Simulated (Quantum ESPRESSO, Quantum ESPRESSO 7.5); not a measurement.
# CaF2 (fluorite type): gap and tunnelling decay against the lattice constant

Aim: the equilibrium lattice constant of CaF2 (fluorite type), and how gap and tunnelling decay along [001] change around it.

Program: Quantum ESPRESSO 7.5. Level of theory: plane-wave DFT, PBE, GBRV ultrasoft pseudopotentials. Results are calculated unless marked as measured.

Most raw output is cut from this account.

### Step 1. Set-up

Symmetry: Fm-3m, No. 225, cubic system. The conventional cell has a = 5.196 Å, b = 5.196 Å, c = 5.196 Å, α = 90.00°, β = 90.00°, γ = 90.00°. Ca has 8 F at 2.25 Å nearest. Nearest to F lie 4 Ca at 2.25 Å. Farther neighbours and most contacts between anions are not listed.

### Step 2. Ground state, a = 5.196 Å

pwcond needs a cell whose third axis lies along the current and stands perpendicular to the other two.

File a0.scf.in:

```
&control
  prefix = 'a0.scf'
  outdir = './out'
  pseudo_dir = './pseudo'
  calculation = 'scf'
  tprnfor = .true.
/
&system
  ibrav = 0
  nat = 6
  ntyp = 2
  ecutwfc = 40
  ecutrho = 200
  occupations = 'fixed'
  nbnd = 28
/
&electrons
  conv_thr = 1e-09
  mixing_beta = 0.6
  electron_maxstep = 120
/
ATOMIC_SPECIES
  Ca  40.0780  ca_pbe_v1.uspp.F.UPF
  F   18.9984  f_pbe_v1.4.uspp.F.UPF
CELL_PARAMETERS angstrom
  3.67412683504530 0.00000000000000 0.00000000000000
  0.00000000000000 3.67412683504530 0.00000000000000
  0.00000000000000 0.00000000000000 5.19600000000000
ATOMIC_POSITIONS crystal
  Ca  0.000000000000 0.000000000000 0.000000000000
  F   0.500000000000 0.000000000000 0.250000000000
  F   0.000000000000 0.500000000000 0.250000000000
  Ca  0.500000000000 0.500000000000 0.500000000000
  F   0.500000000000 0.000000000000 0.750000000000
  F   0.000000000000 0.500000000000 0.750000000000
K_POINTS automatic
  6 6 6 0 0 0
```

On the command line:

```sh
$ OMP_NUM_THREADS=1 mpirun -n 4 pw.x -nk 4 -in a0.scf.in > a0.scf.out
```

The job ended after 6.4 s (4 MPI ranks of Intel Xeon 6975P-C (Granite Rapids), shared host; peak memory 0.35 GiB; 24 s of CPU time).

This step gave:

```
free energy                          : -4698.9338 eV
valence top, on the run's zero       : 4.955 eV
conduction bottom, on the run's zero : 13.19 eV
gap by band count                    : 8.233 eV
```

### Step 3. Complex band structure, a = 5.196 Å

ikind = 0 solves one period of the crystal for all kz, real and complex, at each energy and k across. ewind and epsproj trim the two-dimensional plane-wave basis; nz1 sets the subslabs.

File a0.cbs.in:

```
&inputcond
  outdir = './out'
  prefixl = 'a0.scf'
  band_file = 'a0.cbs'
  ikind = 0
  ewind = 4.0
  epsproj = 1e-05
  nz1 = 7
  energy0 = 9.99
  denergy = -0.37
/
3
  0.00000000 0.00000000 1.00000000
  0.50000000 0.00000000 1.00000000
  0.50000000 0.50000000 1.00000000
31
```

On the command line:

```sh
$ OMP_NUM_THREADS=1 mpirun -n 4 pwcond.x -in a0.cbs.in > a0.cbs.out
```

Elapsed: 56 s, on 4 MPI ranks; peak memory 0.32 GiB; 3.7 min of CPU time.

Read from the output:

```
peak of the smallest κ at (1/2, 0)   : 0.731 Å⁻¹
peak of the smallest κ at (1/2, 1/2) : 0.889 Å⁻¹
```

K across = (0, 0) in the cell's reciprocal vectors; values within 0.0025 1/Å of each other count once, columns are sorted by size at each energy, a dash where no further value was kept. Im kz of the slowest decaying states against energy, zero at the highest filled level of the SCF mesh:

```csv
energy (eV),decay 1 (Å⁻¹),decay 2 (Å⁻¹),decay 3 (Å⁻¹)
-1.11,0.411,0.852,1.33
-0.74,0.364,0.744,-
-0.37,0.475,0.479,1.30
0.00,0.201,0.551,1.28
0.37,0.252,0.297,0.723
0.74,0.345,0.36,0.82
1.11,0.406,0.409,0.889
1.48,0.443,0.458,0.942
1.85,0.471,0.497,0.984
2.22,0.493,0.528,1.02
2.59,0.511,0.553,1.05
2.96,0.524,0.574,1.07
3.33,0.533,0.591,1.07
3.70,0.539,0.604,1.05
4.07,0.541,0.615,1.02
4.44,0.539,0.622,0.984
4.81,0.533,0.627,0.95
5.18,0.523,0.629,0.913
5.55,0.509,0.629,0.873
5.92,0.489,0.626,0.829
6.29,0.463,0.62,0.781
6.66,0.43,0.612,0.727
7.03,0.387,0.601,0.665
7.40,0.331,0.586,0.591
7.77,0.253,0.499,0.567
8.14,0.116,0.371,0.544
8.51,0.096,0.515,0.655
8.88,0.479,0.607,0.667
9.25,0.433,0.514,0.54
9.62,0.114,0.252,0.372
9.99,0.284,0.396,1.03
```

K across = (1/2, 0) in the cell's reciprocal vectors; values within 0.0025 1/Å of each other count once, columns are sorted by size at each energy, a dash where no further value was kept. Im kz of the slowest decaying states against energy, zero at the highest filled level of the SCF mesh:

| energy (eV) | decay 1 (Å⁻¹) | decay 2 (Å⁻¹) | decay 3 (Å⁻¹) |
| --- | --- | --- | --- |
| -1.11 | 0.132 | 1.72 | 1.88 |
| -0.74 | 0.326 | 0.463 | - |
| -0.37 | 0.529 | 0.635 | 1.70 |
| 0.00 | 0.244 | 0.646 | 0.746 |
| 0.37 | 0.375 | 0.728 | 0.827 |
| 0.74 | 0.457 | 0.79 | 0.89 |
| 1.11 | 0.517 | 0.839 | 0.938 |
| 1.48 | 0.563 | 0.879 | 0.977 |
| 1.85 | 0.6 | 0.911 | 1.01 |
| 2.22 | 0.63 | 0.938 | 1.03 |
| 2.59 | 0.655 | 0.961 | 1.04 |
| 2.96 | 0.676 | 0.98 | 1.05 |
| 3.33 | 0.693 | 0.995 | 1.05 |
| 3.70 | 0.706 | 1.01 | 1.05 |
| 4.07 | 0.717 | 1.02 | 1.04 |
| 4.44 | 0.725 | 1.02 | 1.03 |
| 4.81 | 0.729 | 1.01 | 1.03 |
| 5.18 | 0.731 | 0.992 | 1.03 |
| 5.55 | 0.729 | 0.969 | 1.03 |
| 5.92 | 0.723 | 0.943 | 1.03 |
| 6.29 | 0.711 | 0.918 | 1.02 |
| 6.66 | 0.693 | 0.894 | 1.02 |
| 7.03 | 0.665 | 0.873 | 1.01 |
| 7.40 | 0.627 | 0.855 | 0.993 |
| 7.77 | 0.577 | 0.842 | 0.975 |
| 8.14 | 0.515 | 0.832 | 0.952 |
| 8.51 | 0.435 | 0.827 | 0.922 |
| 8.88 | 0.325 | 0.826 | 0.882 |
| 9.25 | 0.113 | 0.822 | 0.835 |
| 9.62 | 0.718 | 0.86 | 0.873 |
| 9.99 | 0.364 | 0.689 | 0.906 |

K across = (1/2, 1/2) in the cell's reciprocal vectors; values within 0.0025 1/Å of each other count once, columns are sorted by size at each energy, a dash where no further value was kept. Table of Im kz of the slowest decaying states by energy, zero at the highest filled level of the SCF mesh:

| energy (eV) | decay 1 (Å⁻¹) | decay 2 (Å⁻¹) | decay 3 (Å⁻¹) |
| --- | --- | --- | --- |
| -1.11 | 0.496 | 0.877 | 1.82 |
| -0.74 | 0.586 | 0.629 | 1.79 |
| -0.37 | 0.181 | 0.654 | 1.76 |
| 0.00 | 0.034 | 0.389 | 0.708 |
| 0.37 | 0.5 | 0.651 | 0.752 |
| 0.74 | 0.577 | 0.788 | 0.828 |
| 1.11 | 0.637 | 0.819 | 0.936 |
| 1.48 | 0.684 | 0.844 | 1.01 |
| 1.85 | 0.723 | 0.865 | 1.07 |
| 2.22 | 0.756 | 0.882 | 1.11 |
| 2.59 | 0.784 | 0.896 | 1.15 |
| 2.96 | 0.808 | 0.905 | 1.17 |
| 3.33 | 0.828 | 0.911 | 1.19 |
| 3.70 | 0.847 | 0.913 | 1.21 |
| 4.07 | 0.863 | 0.912 | 1.22 |
| 4.44 | 0.876 | 0.905 | 1.23 |
| 4.81 | 0.889 | 0.894 | 1.24 |
| 5.18 | 0.878 | 0.9 | 1.24 |
| 5.55 | 0.856 | 0.909 | 1.25 |
| 5.92 | 0.826 | 0.918 | 1.24 |
| 6.29 | 0.79 | 0.926 | 1.24 |
| 6.66 | 0.744 | 0.933 | 1.23 |
| 7.03 | 0.688 | 0.939 | 1.22 |
| 7.40 | 0.619 | 0.945 | 1.2 |
| 7.77 | 0.528 | 0.95 | 1.18 |
| 8.14 | 0.399 | 0.955 | 1.16 |
| 8.51 | 0.106 | 0.96 | 1.11 |
| 8.88 | 0.964 | 1.05 | 1.13 |
| 9.25 | 0.26 | 0.968 | 0.988 |
| 9.62 | 0.304 | 0.911 | 0.972 |
| 9.99 | 0.285 | 0.667 | 0.957 |

### Step 4. Ground state, a = 5.362 Å

a1.scf.in, as its differences from the input of step 2:

```diff
@@ -1,3 +1,3 @@
 &control
-  prefix = 'a0.scf'
+  prefix = 'a1.scf'
   outdir = './out'
@@ -25,5 +25,5 @@
 CELL_PARAMETERS angstrom
-  3.67412683504530 0.00000000000000 0.00000000000000
-  0.00000000000000 3.67412683504530 0.00000000000000
-  0.00000000000000 0.00000000000000 5.19600000000000
+  3.79150656072227 0.00000000000000 0.00000000000000
+  0.00000000000000 3.79150656072227 0.00000000000000
+  0.00000000000000 0.00000000000000 5.36200000000000
 ATOMIC_POSITIONS crystal
```

On the command line:

```sh
$ OMP_NUM_THREADS=1 mpirun -n 4 pw.x -nk 4 -in a1.scf.in > a1.scf.out
```

Run time: 7.5 s. Hardware: 4 MPI ranks; peak memory 0.37 GiB.

This step gave:

- free energy: -4699.5159 eV
- valence top, on the run's zero: 3.925 eV
- conduction bottom, on the run's zero: 11.55 eV
- gap by band count: 7.628 eV

### Step 5. Complex band structure, a = 5.362 Å

a1.cbs.in, as its differences from the input of step 3:

```diff
@@ -2,4 +2,4 @@
   outdir = './out'
-  prefixl = 'a0.scf'
-  band_file = 'a0.cbs'
+  prefixl = 'a1.scf'
+  band_file = 'a1.cbs'
   ikind = 0
```

On the command line:

```sh
$ OMP_NUM_THREADS=1 mpirun -n 4 pwcond.x -in a1.cbs.in > a1.cbs.out
```

Run time: 54 s. Hardware: 4 MPI ranks; peak memory 0.3 GiB.

This step gave:

| Quantity | Value |
| --- | --- |
| peak of the smallest κ at (1/2, 0) | 0.719 Å⁻¹ |

K across = (0, 0) in the cell's reciprocal vectors; values within 0.0025 1/Å of each other count once, columns are sorted by size at each energy, a dash where no further value was kept. The Im kz of the slowest decaying states by energy, zero at the highest filled level of the SCF mesh:

```
energy (eV)  decay 1 (Å⁻¹)  decay 2 (Å⁻¹)  decay 3 (Å⁻¹)
      -1.11          0.451          0.863           1.34
      -0.74          0.431          0.765           1.32
      -0.37          0.517           1.31           1.31
       0.00          0.202          0.583           1.29
       0.37          0.261          0.301          0.757
       0.74          0.357          0.365          0.855
       1.11          0.412          0.422          0.924
       1.48          0.447          0.471          0.976
       1.85          0.474          0.509           1.02
       2.22          0.495           0.54           1.05
       2.59           0.51          0.565           1.08
       2.96          0.521          0.585           1.09
       3.33          0.527            0.6           1.07
       3.70          0.529          0.612           1.04
       4.07          0.527          0.621           1.01
       4.44           0.52          0.627          0.974
       4.81          0.509           0.63          0.938
       5.18          0.492           0.63          0.899
       5.55          0.469          0.627          0.856
       5.92           0.44          0.622          0.809
       6.29          0.401          0.613          0.757
       6.66          0.351          0.601          0.697
       7.03          0.283          0.585          0.627
       7.40          0.179          0.542          0.565
       7.77          0.428          0.539          0.721
       8.14          0.235          0.507          0.682
       8.51          0.467          0.636          0.694
       8.88          0.045          0.413          0.543
       9.25          0.104          0.293          0.339
       9.62          0.219          0.405           1.04
       9.99          0.491           1.00           1.70
```

### Step 6. Ground state, a = 5.528 Å

a2.scf.in, as its differences from the input of step 4:

```diff
@@ -1,3 +1,3 @@
 &control
-  prefix = 'a1.scf'
+  prefix = 'a2.scf'
   outdir = './out'
@@ -25,5 +25,5 @@
 CELL_PARAMETERS angstrom
-  3.79150656072227 0.00000000000000 0.00000000000000
-  0.00000000000000 3.79150656072227 0.00000000000000
-  0.00000000000000 0.00000000000000 5.36200000000000
+  3.90888628639923 0.00000000000000 0.00000000000000
+  0.00000000000000 3.90888628639923 0.00000000000000
+  0.00000000000000 0.00000000000000 5.52800000000000
 ATOMIC_POSITIONS crystal
```

On the command line:

```sh
$ OMP_NUM_THREADS=1 mpirun -n 4 pw.x -nk 4 -in a2.scf.in > a2.scf.out
```

It took 7.9 s on 4 MPI ranks; peak memory 0.38 GiB; 31 s of CPU time.

Read from the output:

```
free energy                          : -4699.6582 eV
valence top, on the run's zero       : 3.028 eV
conduction bottom, on the run's zero : 10.11 eV
gap by band count                    : 7.078 eV
```

The run needed 11 iterations to bring the estimated error under 1e-09 Ry.

### Step 7. Complex band structure, a = 5.528 Å

a2.cbs.in, as its differences from the input of step 5:

```diff
@@ -2,4 +2,4 @@
   outdir = './out'
-  prefixl = 'a1.scf'
-  band_file = 'a1.cbs'
+  prefixl = 'a2.scf'
+  band_file = 'a2.cbs'
   ikind = 0
```

On the command line:

```sh
$ OMP_NUM_THREADS=1 mpirun -n 4 pwcond.x -in a2.cbs.in > a2.cbs.out
```

Elapsed: 59 s, on 4 MPI ranks; peak memory 0.31 GiB.

This step gave:

* peak of the smallest κ at (1/2, 0): 0.708 Å⁻¹

K across = (0, 0) in the cell's reciprocal vectors; values within 0.0025 1/Å of each other count once, columns are sorted by size at each energy, a dash where no further value was kept. The Im kz of the slowest decaying states by energy, zero at the highest filled level of the SCF mesh:

| energy (eV) | decay 1 (Å⁻¹) | decay 2 (Å⁻¹) | decay 3 (Å⁻¹) |
| --- | --- | --- | --- |
| -1.11 | 0.479 | 0.867 | 1.34 |
| -0.74 | 0.488 | 0.783 | 1.32 |
| -0.37 | 0.205 | 0.557 | 1.3 |
| 0.00 | 0.201 | 0.609 | 1.28 |
| 0.37 | 0.271 | 0.304 | 0.788 |
| 0.74 | 0.369 | 0.887 | 1.23 |
| 1.11 | 0.416 | 0.435 | 0.956 |
| 1.48 | 0.45 | 0.484 | 1.01 |
| 1.85 | 0.476 | 0.522 | 1.05 |
| 2.22 | 0.495 | 0.552 | 1.08 |
| 2.59 | 0.508 | 0.576 | 1.11 |
| 2.96 | 0.515 | 0.595 | 1.08 |
| 3.33 | 0.518 | 0.609 | 1.05 |
| 3.70 | 0.516 | 0.62 | 1.03 |
| 4.07 | 0.509 | 0.627 | 0.997 |
| 4.81 | 0.478 | 0.631 | 0.923 |
| 5.18 | 0.453 | 0.629 | 0.881 |
| 5.55 | 0.42 | 0.623 | 0.835 |
| 5.92 | 0.376 | 0.615 | 0.784 |
| 6.29 | 0.319 | 0.602 | 0.727 |
| 6.66 | 0.239 | 0.585 | 0.661 |
| 7.03 | 0.082 | 0.564 | 0.58 |
| 7.40 | 0.476 | 0.536 | 0.743 |
| 7.77 | 0.317 | 0.501 | 0.706 |
| 8.14 | 0.456 | 0.661 | 0.715 |
| 8.51 | 0.066 | 0.394 | 0.563 |
| 8.88 | 0.091 | 0.303 | 0.311 |
| 9.25 | 0.12 | 0.416 | 1.05 |
| 9.62 | 0.503 | 1.00 | 1.64 |
| 9.99 | 0.232 | 0.548 | 0.928 |

K across = (1/2, 0) in the cell's reciprocal vectors; values within 0.0025 1/Å of each other count once, columns are sorted by size at each energy, a dash where no further value was kept. The Im kz of the slowest decaying states by energy, zero at the highest filled level of the SCF mesh:

```csv
energy (eV),decay 1 (Å⁻¹),decay 2 (Å⁻¹),decay 3 (Å⁻¹)
-1.11,0.1,0.142,1.76
-0.74,0.24,0.348,0.357
0.00,0.235,0.689,0.733
0.37,0.373,0.783,0.825
1.11,0.517,0.904,0.944
1.48,0.563,0.946,0.983
2.22,0.628,1.01,1.03
2.59,0.652,1.03,1.05
2.96,0.67,1.05,1.05
3.70,0.696,1.05,1.08
4.07,0.704,1.03,1.08
4.81,0.708,0.991,1.09
5.18,0.705,0.965,1.10
5.92,0.683,0.909,1.09
6.29,0.661,0.883,1.09
6.66,0.63,0.859,1.08
7.40,0.531,0.826,1.05
7.77,0.457,0.819,1.02
8.51,0.185,0.845,0.895
8.88,0.695,0.845,0.898
9.62,0.15,0.982,-
9.99,0.115,0.201,0.979
```

K across = (1/2, 1/2) in the cell's reciprocal vectors; values within 0.0025 1/Å of each other count once, columns are sorted by size at each energy, a dash where no further value was kept. Table of Im kz of the slowest decaying states by energy, zero at the highest filled level of the SCF mesh:

```csv
energy (eV),decay 1 (Å⁻¹),decay 2 (Å⁻¹),decay 3 (Å⁻¹)
-1.11,0.453,0.971,-
-0.74,0.572,0.766,-
-0.37,0.271,0.28,0.654
0.00,0.337,0.716,1.68
0.37,0.464,0.679,0.682
0.74,0.549,0.804,0.859
1.11,0.611,0.836,0.966
1.48,0.66,0.862,1.04
1.85,0.7,0.882,1.09
2.22,0.733,0.898,1.13
2.59,0.761,0.909,1.16
2.96,0.784,0.916,1.19
3.33,0.805,0.919,1.21
3.70,0.823,0.918,1.22
4.07,0.838,0.911,1.23
4.44,0.851,0.9,1.24
4.81,0.863,0.882,1.24
5.18,0.858,0.874,1.24
5.55,0.826,0.883,1.24
5.92,0.787,0.892,1.23
6.29,0.737,0.901,1.21
6.66,0.676,0.909,1.19
7.03,0.599,0.917,1.17
7.40,0.496,0.925,1.13
7.77,0.336,0.934,1.07
8.14,0.943,1.00,1.12
8.51,0.211,0.926,0.952
8.88,0.282,0.675,0.96
9.25,0.228,0.251,0.968
9.62,0.975,0.984,1.02
9.99,0.23,0.9,0.979
```

### Step 8. Self-consistent run, a = 5.694 Å

a3.scf.in, as its differences from the input of step 6:

```diff
@@ -1,3 +1,3 @@
 &control
-  prefix = 'a2.scf'
+  prefix = 'a3.scf'
   outdir = './out'
@@ -25,5 +25,5 @@
 CELL_PARAMETERS angstrom
-  3.90888628639923 0.00000000000000 0.00000000000000
-  0.00000000000000 3.90888628639923 0.00000000000000
-  0.00000000000000 0.00000000000000 5.52800000000000
+  4.02626601207620 0.00000000000000 0.00000000000000
+  0.00000000000000 4.02626601207620 0.00000000000000
+  0.00000000000000 0.00000000000000 5.69400000000000
 ATOMIC_POSITIONS crystal
```

On the command line:

```sh
$ OMP_NUM_THREADS=1 mpirun -n 4 pw.x -nk 4 -in a3.scf.in > a3.scf.out
```

Elapsed: 8.8 s, on 4 MPI ranks; peak memory 0.4 GiB; 34 s of CPU time.

Read from the output:

```
free energy                          : -4699.4778 eV
valence top, on the run's zero       : 2.246 eV
conduction bottom, on the run's zero : 8.827 eV
gap by band count                    : 6.582 eV
```

### Step 9. Complex bands with pwcond.x, a = 5.694 Å

a3.cbs.in, as its differences from the input of step 7:

```diff
@@ -2,4 +2,4 @@
   outdir = './out'
-  prefixl = 'a2.scf'
-  band_file = 'a2.cbs'
+  prefixl = 'a3.scf'
+  band_file = 'a3.cbs'
   ikind = 0
```

On the command line:

```sh
$ OMP_NUM_THREADS=1 mpirun -n 4 pwcond.x -in a3.cbs.in > a3.cbs.out
```

Run time: 67 s. Hardware: 4 MPI ranks; peak memory 0.32 GiB.

Read from the output:

| Item | Value |
| --- | --- |
| peak of the smallest κ at (1/2, 0) | 0.698 Å⁻¹ |

(Continued in part 2 of 2.)

[Logs are printed without paths, hosts, clocks, repeated set-up lines and the standing remarks that a program may print on its own settings, such as how far it seeks lower states.]

[Hosts, paths, dates, database ids (printed as entryN), source tags and the programs' standing remarks are cut or masked in the printed files.]

[Maps of the electrostatic potential energy from the unnamed code leave out the sawtooth potential of an applied field or a dipole correction, so their vacuum need not be flat; planar profiles and work functions include it.]
